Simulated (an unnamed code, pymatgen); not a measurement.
# An unknown phase: cell and symmetry from its lines

The list is the powder pattern of one crystalline phase, taken with neutrons of λ = 1.622 Å. Its formula is ZrTi2Cu.

The pattern is calculated, not measured: kinematic powder neutron diffraction, constant wavelength, bound coherent scattering lengths of natural elements, Lorentz factor 1/(sin² θ cos θ), nuclear scattering alone (pymatgen; no thermal factor). Listed are lines of intensity 2 or more between 0° and 70°.

2θ in degrees (relative intensity): 12.214 (100), 25.533 (76), 34.176 (44), 37.223 (7.4), 40.588 (18), 43.841 (26), 45.582 (7.5), 47.370 (30), 49.742 (34), 50.368 (2.7), 52.970 (41), 55.749 (2.9), 60.252 (13), 64.270 (6.6), 65.092 (27), 66.435 (4.2), 67.843 (17), 68.954 (10)

Q: What are the crystal system, the lattice parameters and the possible space groups?

A cell with tetragonal axes accounts for every line: 1/d² = (h² + k²)/a² + l²/c². Least squares over the listed lines gives 1/a² = 0.057035 and 1/c² = 0.017207 Å⁻².

| 2θ (°) | 1/d² obs | hkl | 1/d² calc |
| --- | --- | --- | --- |
| 12.214 | 0.01721 | 001 | 0.01721 |
| 25.533 | 0.07424 | 101 | 0.07424 |
| 34.176 | 0.13127 | 111 | 0.13128 |
| 37.223 | 0.15486 | 003 | 0.15486 |
| 40.588 | 0.18290 | 112 | 0.18290 |
| 43.841 | 0.21189 | 103 | 0.21190 |
| 45.582 | 0.22815 | 200 | 0.22814 |
| 47.370 | 0.24535 | 201 | 0.24535 |
| 49.742 | 0.26894 | 113 | 0.26893 |
| 50.368 | 0.27530 | 004 | 0.27531 |
| 52.970 | 0.30238 | 211 | 0.30238 |
| 55.749 | 0.33235 | 104 | 0.33234 |
| 60.252 | 0.38300 | 203 | 0.38300 |
| 64.270 | 0.43017 | 005 | 0.43017 |
| 65.092 | 0.44003 | 213 | 0.44004 |
| 66.435 | 0.45628 | 220 | 0.45628 |
| 67.843 | 0.47349 | 221 | 0.47349 |
| 68.954 | 0.48720 | 105 | 0.48720 |

Cell: a = 4.1872 Å, c = 7.6234 Å; volume 133.7 Å³.

In the true structure no condition holds for general hkl: the lattice is primitive. Further conditions: hk0: h+k=2n (conditions on zones mark glide planes, those on rows screw axes). Absences alone leave P4/n and P4/nmm; intensities must choose among them.

In the model, 2 formula units of ZrTi2Cu fill the cell, 16.7 Å³ a site, density 6.22 g/cm³.

Structure used (ZrTi₂Cu, P4/nmm (no. 129, origin choice 1)):

| site | atom | x | y | z |
| --- | --- | --- | --- | --- |
| 2c | Zr | 0 | 1/2 | 0.7686 |
| 2a | Cu | 1/2 | 1/2 | 0 |
| 2b | Ti | 0 | 0 | 1/2 |
| 2c | Ti | 1/2 | 0 | 0.7609 |

A made-up structure: cell and coordinates come from a PBEsol relaxation of a made-up starting structure.

Run times and hardware (ZrTi2Cu), all on 4 threads of Arm Neoverse V1, shared host:

| program | run | level | atoms | k-mesh | cutoff | wall time |
| --- | --- | --- | --- | --- | --- | --- |
| pymatgen | neutron powder pattern | – | – | – | – | 1.5 s |
| unnamed code | cell relaxation | PBEsol, spin-polarised | 8 | 7×7×3 | 420 eV | 2 min |

[A formula made up here can match a known compound.]
